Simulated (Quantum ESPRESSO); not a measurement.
# Effective band structure of In3GaP4 (In on 75 % of the Ga sites, one arrangement), part 2 of 2

How much of the parent's band structure survives the second element in In3GaP4 (In on 75 % of the Ga sites, one arrangement)? Spin–orbit coupling is left out of the bands unless a step names it.

Quantum ESPRESSO 7.5; DFT, LDA, plane waves, ultrasoft GBRV pseudopotentials, scalar-relativistic.

So far, gap on the k-mesh (eV): step 2 (relaxing the atoms) 0.441.

The structure was built from a prototype and need not be the compound's stable phase.

### 5. Unfolding onto the small cell

The bands are solved at chosen points on the fixed potential, and their plane-wave coefficients give each state's weight in the small cell's zone.

File bands.in:

```
&control
  calculation = 'bands'
  prefix = 'pes'
  outdir = './tmp'
  pseudo_dir = './pp'
  verbosity = 'high'
/
&system
  ibrav = 0
  nat = 16
  ntyp = 3
  ecutwfc = 40.0
  ecutrho = 200.0
  occupations = 'smearing'
  nbnd = 98
  smearing = 'fd'
  degauss = 0.00147
/
&electrons
  conv_thr = 9.6e-08
  mixing_beta = 0.5
  electron_maxstep = 120
  diago_full_acc = .true.
/
ATOMIC_SPECIES
In 114.8180 in_lda_v1.4.uspp.F.UPF
Ga 69.7230 ga_lda_v1.4.uspp.F.UPF
P 30.9738 p_lda_v1.5.uspp.F.UPF
CELL_PARAMETERS angstrom
 0.000000000 5.764501860 5.764501860
 5.764501860 0.000000000 5.764501860
 5.764501860 5.764501860 0.000000000
ATOMIC_POSITIONS crystal
In -0.000296370 -0.000122310 -0.000122310
In -0.000316210 0.000316350 0.500316290
In -0.000316210 0.500316290 0.000316350
In -0.000296670 0.499877750 0.499877750
In 0.500540970 -0.000122350 -0.000122350
Ga 0.499460440 0.000539720 0.500539220
Ga 0.499460440 0.500539220 0.000539720
In 0.500541100 0.499877760 0.499877760
P 0.124888430 0.125111580 0.125111580
P 0.140831000 0.119666370 0.619666350
P 0.140831000 0.619666350 0.119666370
P 0.124888400 0.625111590 0.625111590
P 0.615055540 0.134944410 0.134944410
P 0.619836440 0.119666300 0.619666240
P 0.619836440 0.619666240 0.119666300
P 0.615055260 0.634944730 0.634944730
K_POINTS crystal
34
 0.00000000 0.00000000 0.00000000 1
 -0.10000000 -0.10000000 -0.10000000 1
 -0.20000000 -0.20000000 -0.20000000 1
 -0.30000000 -0.30000000 -0.30000000 1
 -0.40000000 -0.40000000 -0.40000000 1
 0.50000000 0.50000000 0.50000000 1
 ! [... 26 more points ...]
 0.12500000 0.12500000 0.25000000 1
 0.06250000 0.06250000 0.12500000 1
```

Launch:

```
$ OMP_NUM_THREADS=1 mpirun -n 8 pw.x -nk 8 -in bands.in > bands.out
```

Run time: 4.3 min. Hardware: 8 MPI ranks of Arm Neoverse V2, shared host; 35 min of CPU time.

A(k,E), total over k along the path and E. Zero: valence-band maximum.

Values in eV⁻¹, 12 rows by 16 columns, each cell a mean:
```
1.3 1.6 2.2 2.2 1.4 1.1 0.1 0.0 0.0 0.0 0.8 0.1 0.4 1.5 1.9 1.4
0.1 0.1 0.1 0.7 1.6 0.9 0.6 0.1 0.0 0.3 0.2 0.1 0.4 0.3 0.7 1.6
0.1 0.1 0.2 0.1 0.1 0.8 1.1 0.9 0.6 0.8 0.6 0.9 0.7 0.8 0.5 0.1
0.8 0.8 0.8 0.8 0.4 0.4 0.3 0.9 1.4 0.8 0.4 0.1 0.0 0.1 0.6 0.5
0.2 0.2 0.1 0.4 1.0 0.1 0.0 0.0 0.1 0.0 0.0 0.0 0.0 0.0 0.1 0.9
0.3 0.8 1.7 1.9 2.5 1.5 0.1 0.0 0.0 0.0 0.0 0.0 0.3 0.9 1.5 2.4
1.7 1.2 0.3 0.5 0.2 0.9 1.5 0.2 0.1 0.1 0.1 0.7 0.8 0.6 0.7 0.3
0.1 0.1 0.2 0.4 0.0 0.5 0.6 1.7 1.8 1.2 0.9 0.4 0.3 0.6 0.6 0.1
0.0 0.0 0.5 0.0 0.0 0.1 0.5 0.1 0.2 0.8 0.9 0.8 0.7 0.5 0.2 0.0
0.0 0.3 0.3 0.0 0.0 0.0 0.3 0.2 0.0 0.0 0.2 0.2 0.3 0.4 0.0 0.0
0.1 0.6 0.0 0.0 0.0 0.0 0.0 0.7 0.1 0.1 0.2 0.4 0.7 0.0 0.0 0.0
0.8 0.2 0.0 0.0 0.0 0.0 0.0 0.2 0.8 0.8 0.8 0.6 0.1 0.0 0.0 0.0
```
Columns: k along the path (Å⁻¹) from 0 to 3.58 (not evenly spaced); rows upwards: E (eV) from -6.48 to 4.78.

Peaks of A(k,E) at the labelled points: for each region the eleven nearest the zero at most, each over 6 % of that point's highest, and the highest may be left out; weight and spread sum the levels within three half widths or 0.3 eV, so near peaks share levels. Peaks of the spectral function:

```tsv
point	weight on	E (eV)	A (1/eV)	weight near the peak	rms spread of levels (eV)
L	total	-6.36	1.212	0.269	0
L	total	-6	2.742	0.73	0.023
L	total	-1.1	4.248	1.94	0.117
L	total	-0.92	2.763	1.465	0.091
L	total	-0.04	0.283	0.058	0.025
L	total	0.44	0.421	0.091	0
L	total	1.26	1.766	0.829	0.08
L	total	1.4	2.266	0.873	0.094
L	total	3.84	0.409	0.089	0.015
L	total	4.64	4.325	1.414	0.055
Γ	total	-0.04	10.35	2.841	0.026
Γ	total	0.44	3.453	0.785	0
Γ	total	1.24	1.013	0.245	0.042
Γ	total	3.84	10.69	2.795	0.017
X	total	-5.92	2.384	0.649	0.027
X	total	-2.5	5.233	1.969	0.074
X	total	1.26	0.965	0.699	0.145
X	total	1.58	2.885	1.308	0.143
X	total	1.88	2.44	1.278	0.173
X	total	2.08	2.208	0.958	0.104
U	total	-6.22	2.256	0.558	0
U	total	-5.8	1.439	0.339	0
U	total	-5.34	0.402	0.084	0
U	total	-3.56	3.885	0.972	0
U	total	-2.1	3.542	0.965	0.082
U	total	2	2.663	0.659	0
U	total	2.34	1.386	0.313	0
U	total	3.96	0.461	0.164	0.12
U	total	4.32	3.32	0.911	0.041
K	total	-6.22	2.256	0.558	0
K	total	-5.8	1.439	0.339	0
K	total	-5.34	0.402	0.084	0
K	total	-3.56	3.885	0.972	0
K	total	-2.1	3.542	0.965	0.082
K	total	2	2.663	0.659	0
K	total	2.34	1.386	0.313	0
K	total	3.96	0.461	0.164	0.12
K	total	4.32	3.32	0.911	0.041
```

Edge weights, by row:

```tsv
state (among the solved points)	E (eV)	k1	k2	k3	weight
valence top	0	0	0	0	0.968
valence top	0	0.5	0.5	0.5	0.013
valence top	0	0.5	0	0	0.013
conduction bottom	0.441	0	0	0	0.785
conduction bottom	0.441	0.5	0.5	0.5	0.091
conduction bottom	0.441	0.5	0	0	0.091
conduction bottom	0.441	0	0.5	0.5	0.032
```

States with weight above 0.08 nearest the zero at L of the zone, within the window kept, -6.5 to 4.8 eV (levels that the program groups as degenerate share a row):

```tsv
E (eV)	weight, total
-1.23	0.47
-1.12	0.48
-1.06	0.49
-0.91	0.50
0.44	0.09
1.24	0.34
1.41	0.49
4.54	0.46
4.65	0.50
4.67	0.46
```

States with weight above 0.08 nearest the zero at Γ of the zone, within the window kept, -6.5 to 4.8 eV (levels that the program groups as degenerate share a row):

```tsv
E (eV)	weight, total
-0.06	0.92
-0.04	0.96
0.00	0.97
0.44	0.79
1.24	0.23
3.82	0.91
3.84	0.92
3.86	0.96
4.67	0.08
```

States with weight above 0.08 nearest the zero at X of the zone, within the window kept, -6.5 to 4.8 eV (levels that the program groups as degenerate share a row):

```tsv
E (eV)	weight, total
-5.92	0.50
-2.59	0.49
-2.51	0.49
-2.48	0.49
-2.39	0.50
1.26	0.17
1.55	0.50
1.64	0.32
1.88	0.49
2.08	0.47
```

States with weight above 0.08 nearest the zero at U of the zone, within the window kept, -6.5 to 4.8 eV (levels that the program groups as degenerate share a row):

```tsv
E (eV)	weight, total
-6.21	0.56
-5.79	0.34
-5.34	0.08
-3.56	0.97
-2.10	0.88
1.99	0.66
2.34	0.31
4.20	0.10
4.33	0.81
```

### 6. What came out

```yaml
least_gap_of_the_main_run_on_its_meshes_and_path: 0.44 eV
valence_top_among_the_solved_points: 0.00 eV, weight 0.97 at (0.00, 0.00, 0.00) of the small cell's zone
conduction_bottom_among_the_solved_points: 0.44 eV, weight 0.79 at (0.00, 0.00, 0.00) of the small cell's zone
weight_of_the_stored_levels_near_the_edges_6_ev_each_way_at_most_held_by_levels_of_under_half_a_state: 31 %, in 11.1 levels a point
```

What this shows: In In3GaP4 (In on 75 % of the Ga sites, one arrangement), 51 % of the unfolded weight of the stored levels near the edges (6 eV each way at most) lies in levels of weight 0.8 or more, which follow one band of the small cell, and 31 % in levels under 0.5; close or degenerate levels can share a band's weight without a visible splitting, and the cell has a gap of 0.44 eV. At 21.2 eV the valence spectrum has its highest listed peaks within 10.8 eV at 1.1 eV (P 3p), 2.0 eV (P 3p), 2.8 eV (P 3p) and 5.7 eV (P 3p). At 1486.7 eV the valence spectrum has its highest listed peaks within 13 eV at 2.0 eV (mixed, P 3p leading), 5.7 eV (mixed, In 5s leading) and 9.6 eV (P 3s), and the deeper In 4d line at 14.1 eV is higher still (without the spin–orbit splitting that a measurement shows). The shell named is the one with most of the intensity, cross sections included, not always the one with most states there. Semilocal functionals put filled localised shells such as In 4d too near the top of the filled states. The spectra rest on a 4×4×4 mesh, so closely spaced maxima can be ripples of the mesh. Spin–orbit coupling is left out, which matters for the heavy atoms here. Semilocal Kohn–Sham gaps are too small. Point labels of the unfolded spectra are those of the small cell's ideal zone; band tables of other cells use their own zones, and a strained cell shifts the points a little. One cell of 16 atoms and one direction of each star were sampled; over many such cells the split levels would merge into broadened bands.

[Logs are printed without paths, hosts, clocks, repeated set-up lines and the standing remarks that a program may print on its own settings, such as how far it seeks lower states.]

[Hosts, paths, dates, database ids (printed as entryN), source tags and the programs' standing remarks are cut or masked in the printed files.]

[Maps of the electrostatic potential energy from the unnamed code leave out the sawtooth potential of an applied field or a dipole correction, so their vacuum need not be flat; work functions include it.]
